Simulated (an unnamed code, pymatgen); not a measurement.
## Indexing a powder pattern

Radiation: neutrons of λ = 1.5402 Å. One phase. Its formula is CaCu3.

Calculated pattern (pymatgen): kinematic powder neutron diffraction, constant wavelength, bound coherent scattering lengths of natural elements, Lorentz factor 1/(sin² θ cos θ), nuclear scattering alone, isotropic B of 0.78 Å² (Cu) and 0.94 Å² (Ca). Listed are lines of intensity 2 or more between 0° and 90°.

| 2θ (°) | d (Å) | I |
| --- | --- | --- |
| 22.340 | 3.9753 | 2.7 |
| 31.800 | 2.8110 | 2.7 |
| 39.210 | 2.2952 | 100.0 |
| 45.591 | 1.9877 | 56.0 |
| 51.338 | 1.7778 | 2.2 |
| 66.449 | 1.4055 | 55.8 |
| 79.957 | 1.1986 | 82.0 |
| 84.299 | 1.1476 | 25.2 |

Find the lattice, the cell and the symmetry.

Take 1/d² = (2 sin θ/λ)² for each line. The values are whole multiples N of one number, 0.063279 Å⁻², so the metric is cubic with N = h² + k² + l².

```
2θ (°)  1/d² (Å⁻²)   N  hkl  a = d√N (Å)
22.340     0.06328   1  100       3.9753
31.800     0.12655   2  110       3.9754
39.210     0.18984   3  111       3.9753
45.591     0.25312   4  200       3.9753
51.338     0.31639   5  210       3.9753
66.449     0.50622   8  220       3.9753
79.957     0.69607  11  311       3.9753
84.299     0.75934  12  222       3.9753
```

Cell: a = 3.9753 Å; volume 62.8 Å³.

In the true structure no condition holds for general hkl: the lattice is primitive. The space group sets no further condition on zones or rows. Absences alone leave P23, Pm-3, P432, P-43m and Pm-3m; intensities must choose among them.

In the model, 1 formula unit of CaCu3 fills the cell, 15.7 Å³ a site, density 6.10 g/cm³.

The structure behind the pattern is CaCu3 in Pm-3m (no. 221):

| site | atom | x | y | z |
| --- | --- | --- | --- | --- |
| 3c | Cu | 1/2 | 1/2 | 0 |
| 1a | Ca | 0 | 0 | 0 |

A made-up structure: cell and coordinates come from a PBEsol relaxation of a made-up starting structure.

Measured cost of the runs behind these results (CaCu3), all on 4 threads of Arm Neoverse V2, shared host:

| program | run | level | atoms | k-mesh | cutoff | wall time |
| --- | --- | --- | --- | --- | --- | --- |
| pymatgen | neutron powder pattern | – | – | – | – | 1.1 s |
| unnamed code | cell relaxation | PBEsol, spin-polarised | 4 | 7×7×7 | 420 eV | 7.8 s |

[Logs are printed without paths, hosts, clocks, repeated set-up lines and the standing remarks that a program may print on its own settings, such as how far it seeks lower states.]

[A formula made up here can match a known compound.]
